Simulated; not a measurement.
# Te2Pd monolayer (1T) under biaxial strain in the plane of the sheet, part 3 of 3

Aim: how do the optical modes of Te2Pd monolayer (1T) shift and split under this strain?

DFT PBEsol, scalar-relativistic, plane waves, PAW; PAW set soft_1.

So far, highest optical mode at the zone centre (no LO-TO term) (cm⁻¹): step 5 (zone-centre response at rest) 205; step 7 (strain -1 %) 208.

### 8. Relaxation of a member: biaxial strain of +5 % in the plane of the sheet

The cell takes a biaxial strain of +5 % in the plane of the sheet. The cell is held, and the atoms relax in it.

input.yaml

```yaml
crystal:
  lattice:
    - [4.1625823335, 0.0, 0.0]
    - [-2.0812911667, 3.6049020461, 0.0]
    - [0.0, 0.0, 30.424]
  atoms:
    - { symbol: Pd, position: [0.0, 0.0, 0.328687878] }
    - { symbol: Te, position: [0.3333333333, 0.6666666667, 0.3706798257] }
    - { symbol: Te, position: [0.6666666667, 0.3333333333, 0.2866959303] }
  periodic: [true, true, false]
kpoints:
  mp_grid: { grid: [12, 12, 1] }
hamiltonian:
  xc: pbesol
  pseudopotentials: { kind: paw, paw: { folder: soft_1 }, xc_functional: pbe }
scf:
  occupations: { method: gaussian, width: 0.02 }
output:
  forces: true
  stress: true
  eigenvalues: true
relax:
  adjacent_minimum: "off"
  f_tol: 0.001
  max_steps: 60
```

On the command line:

```bash
$ dft run input.yaml --threads 4 --pin off --max-ram 16384MiB --backend cpu --events-out ev --progress --plain --runs-dir out
```

Numbers of over 12 decimals in the logs are rounded to 6 here.

Output:

```text
[...]
Crystal: 3 atoms, lattice volume = 456.533 Å³
Basis set: ecut = 420 eV, 8807 PW (Γ), exchange–correlation on 60×60×432 points (8 copies of the dense FFT grid, shifted against one another)
Bands: 30, of which v1, the nominal top of the filled ones, is band 25 counted from 1 (24 counted from 0)
Symmetry: 12 space group operations
[...]
--- Relaxed structure (5 steps of the walk, 4 accepted, 0 SCFs on fresh bases) ---
  F+E_penalty+E_count = -20710.40207922 eV   max|allowed force component| = 1.696e-4 eV/Å
  cell:  # Å, volume = 456.5335 Å³
    - [4.162582, -2.8867445325892083e-11, 0.0]
    - [-2.081291, 3.604902, 0.0]
    - [0.0, 0.0, 30.424]
  atoms:
    - { symbol: Pd, position: [0, 0, 0.328687878] }
    - { symbol: Te, position: [0.333333, 0.666667, 0.369960] }
    - { symbol: Te, position: [0.666667, 0.333333, 0.287415] }
[key lines of the parts left out:]
SCF converged after 2 iterations
Free energy (F): -20710.402079 eV
Fermi energy:    -4.557355 eV
P = ½ c Tr σ = -2.8803 N/m
```

Elapsed: 8.5 s, on 4 threads of AMD EPYC 9R45, shared host; peak memory 0.91 GiB; 32 s of CPU time.

The steps of the relaxation:

| step | energy less that of the first step (eV) | largest force component (eV/Å) |
| --- | --- | --- |
| 1 | 0.0000 | 0.1781 |
| 2 | 0.0215 | 0.4574 |
| 3 | -0.0039 | 0.0079 |
| 4 | -0.0039 | 0.0002 |
| 5 | -0.0039 | 0.0002 |

Relaxation step 2 was tried and not accepted.

Forces are held to the 12 operations that the run works with; a distortion that breaks them can't arise in this run.

The atoms that moved most (Å):

| atom | dx | dy | dz | length |
| --- | --- | --- | --- | --- |
| Te3 | 0.000 | 0.000 | 0.022 | 0.022 |
| Te2 | 0.000 | 0.000 | -0.022 | 0.022 |

The relaxed structure:

```cif
data_structure
_symmetry_space_group_name_H-M 'P 1'
_symmetry_Int_Tables_number 1
_cell_length_a 4.1626
_cell_length_b 4.1626
_cell_length_c 30.4240
_cell_angle_alpha 90.000
_cell_angle_beta 90.000
_cell_angle_gamma 120.000
_cell_volume 456.53
loop_
_atom_site_label
_atom_site_type_symbol
_atom_site_fract_x
_atom_site_fract_y
_atom_site_fract_z
_atom_site_occupancy
Pd1 Pd 0.00000 0.00000 0.32869 1
Te2 Te 0.33333 0.66667 0.36996 1
Te3 Te 0.66667 0.33333 0.28742 1
```

This step gave:

```yaml
gap_on_the_k_mesh: 0.2209 eV
area_per_atom: 5.002 Å²
```

The largest force component left is 0.17 meV/Å.

### 9. Zone-centre modes of the member: biaxial strain of +5 % in the plane of the sheet

The zone-centre modes follow for biaxial strain of +5 % in the plane of the sheet.

input.yaml, the sections that differ from step 8:

```yaml
crystal:
  lattice:
    - [4.1625823335, 0.0, 0.0]
    - [-2.0812911667, 3.6049020461, 0.0]
    - [0.0, 0.0, 30.424]
  atoms:
    - { symbol: Pd, position: [0.0, 0.0, 0.328687878] }
    - { symbol: Te, position: [0.3333333333, 0.6666666667, 0.3699602582] }
    - { symbol: Te, position: [0.6666666667, 0.3333333333, 0.2874154978] }
  periodic: [true, true, false]
output:
  eigenvalues: true
phonons:
  method: dfpt
# kpoints, hamiltonian, scf: as in step 8
# relax: removed
```

Output:

```text
[...]
Crystal: 3 atoms, lattice volume = 456.533 Å³
Basis set: ecut = 420 eV, 8807 PW (Γ), exchange–correlation on 60×60×432 points (8 copies of the dense FFT grid, shifted against one another)
Bands: 30, of which v1, the nominal top of the filled ones, is band 25 counted from 1 (24 counted from 0)
Symmetry: 12 space group operations
[...]
k-point 42: bands = [... 21 lower, -7.8905, -7.1105, -6.8907, -5.7927, -4.1679, -3.6641, 0.4418 (0.4418°), 0.7435, ... 1 higher]
  ° read free of the cell's end (the report's vacuum.weakly_bound_levels)
[...]
ASR residual: 4.639e-5 → 0.000e0 eV/Å²; symmetrization residual: 4.904e-5 eV/Å²
[...]
ASR residual per site (eV/Å²): 4.64e-5 2.52e-5 1.58e-5
  Γ frequencies (cm⁻¹): 0.00 0.00 0.00 112.83 112.83 132.45 164.57 164.57 183.72
[...]
[key lines of the parts left out:]
SCF converged after 14 iterations
Free energy (F): -20710.402079 eV
Fermi energy:    -4.557378 eV
```

It took 39 s on 4 threads; peak memory 2.2 GiB; 2.5 min of CPU time.

Numbers from this step:

```
sum-rule residual before enforcement                    : 4.64e-5 eV/Å²
highest optical mode at the zone centre (no LO-TO term) : 183.7 cm⁻¹
lowest optical zone-centre mode                         : 112.8 cm⁻¹
```

Without the LO-TO term. Patterns of degenerate modes are one choice out of their space. The modes at Γ (shares of kinetic energy by element, %):

| mode | frequency (cm⁻¹) | symmetry | Pd % | Te % |
| --- | --- | --- | --- | --- |
| 1 | 0.0 | acoustic | 29 | 71 |
| 2 | 0.0 | acoustic | 29 | 71 |
| 3 | 0.0 | acoustic | 29 | 71 |
| 4 | 112.8 | Eg | 0 | 100 |
| 5 | 112.8 | Eg | 0 | 100 |
| 6 | 132.4 | A1g | 0 | 100 |
| 7 | 164.6 | Eu | 71 | 29 |
| 8 | 164.6 | Eu | 71 | 29 |
| 9 | 183.7 | A2u | 71 | 29 |

The lowest optical mode is real, 113 cm⁻¹, and the highest lies at 183.7 cm⁻¹.

Between step 5 and this run (strain 5 %) the value for the highest optical mode at the zone centre (no LO-TO term) moves from 205 cm⁻¹ to 184 cm⁻¹ (-10 %).

### 10. The series together

The members are set side by side, also those not shown above.

Energies are extrapolated to zero smearing, and E0 is that at rest; members with a gap under 0.05 eV are left out; the cell is clamped and the atoms are relaxed. State of the crystal along the series:

| strain (%) | E - E0 (meV/atom) | gap on mesh (eV) |
| --- | --- | --- |
| -1 | 1.968 | 0.09975 |
| 0 | 0 | 0.2424 |
| 1 | 1.93 | 0.3737 |
| 2 | 7.594 | 0.4342 |
| 3 | 16.8 | 0.3824 |
| 4 | 29.35 | 0.3 |
| 5 | 45.01 | 0.2209 |

Optical modes are counted from below at rest and tracked from member to member by their patterns, and modes that stay within 0.3 cm⁻¹ of each other stand once; labels, where given, are those at rest; members with a gap under 0.05 eV are left out; the cell is clamped and the atoms are relaxed. Optical modes along the series:

| strain (%) | optical mode 1 Eg (cm⁻¹) | optical mode 2 A1g (cm⁻¹) | optical mode 3 Eu (cm⁻¹) | optical mode 4 A2u (cm⁻¹) |
| --- | --- | --- | --- | --- |
| -1 | 123 | 142.4 | 206.4 | 208.3 |
| 0 | 122.1 | 141.6 | 201.3 | 205.1 |
| 1 | 120.9 | 140.5 | 195.5 | 201.5 |
| 2 | 119.4 | 139 | 189 | 197.7 |
| 3 | 117.6 | 137.3 | 181.7 | 193.4 |
| 4 | 115.4 | 135.3 | 173.6 | 188.8 |
| 5 | 112.8 | 132.4 | 164.6 | 183.7 |

Value and slope at zero strain of a cubic (a lower polynomial where under five rows exist) through the rows within 2 % of rest. Slopes at rest:

| mode | frequency (cm⁻¹) | shift per percent of strain (cm⁻¹) |
| --- | --- | --- |
| optical mode 1 Eg | 122.1 | -1.02 |
| optical mode 2 A1g | 141.6 | -0.95 |
| optical mode 3 Eu | 201.3 | -5.47 |
| optical mode 4 A2u | 205.1 | -3.38 |

### 11. What came out

* members: 7
* highest optical mode at the zone centre (no LO-TO term), at rest: 205.1 cm⁻¹
* optical mode 1 Eg, shift per percent: -1.02 cm⁻¹
* optical mode 2 A1g, shift per percent: -0.95 cm⁻¹
* optical mode 3 Eu, shift per percent: -5.47 cm⁻¹
* optical mode 4 A2u, shift per percent: -3.38 cm⁻¹

**Reading.** Within 2 % of rest optical mode 1 Eg and optical mode 2 A1g bend away from a straight line, so a single slope holds only near rest. The fastest shift in the table of slopes is -5.5 cm⁻¹ for each percent (optical mode 3 Eu). The gap on the mesh falls to 0.10 eV within the series. At strain (%) -3 and -2 the gap on the mesh is under 0.05 eV, where mesh and smearing no longer suit, so these members are left out. These are harmonic frequencies at zero temperature: anharmonic shifts, linewidths and thermal expansion are left out. Spin-orbit coupling is left out, which can matter for the heavy elements here. The starting cell was built on a prototype and not taken from a measurement. The PAW files were made for PBE; the program adapts parts of them to the functional of the run, but their partial waves stay those of PBE, an approximation that was not tested in this session. Only the zone centre was solved, so an instability at another wavevector cannot show here. In a sheet the LO-TO splitting vanishes at the zone centre, so no such term is missing here.

[Logs are printed without paths, hosts, clocks, repeated set-up lines and the standing remarks that a program may print on its own settings, such as how far it seeks lower states.]

[Hosts, paths, dates, database ids (printed as entryN), source tags and the programs' standing remarks are cut or masked in the printed files.]
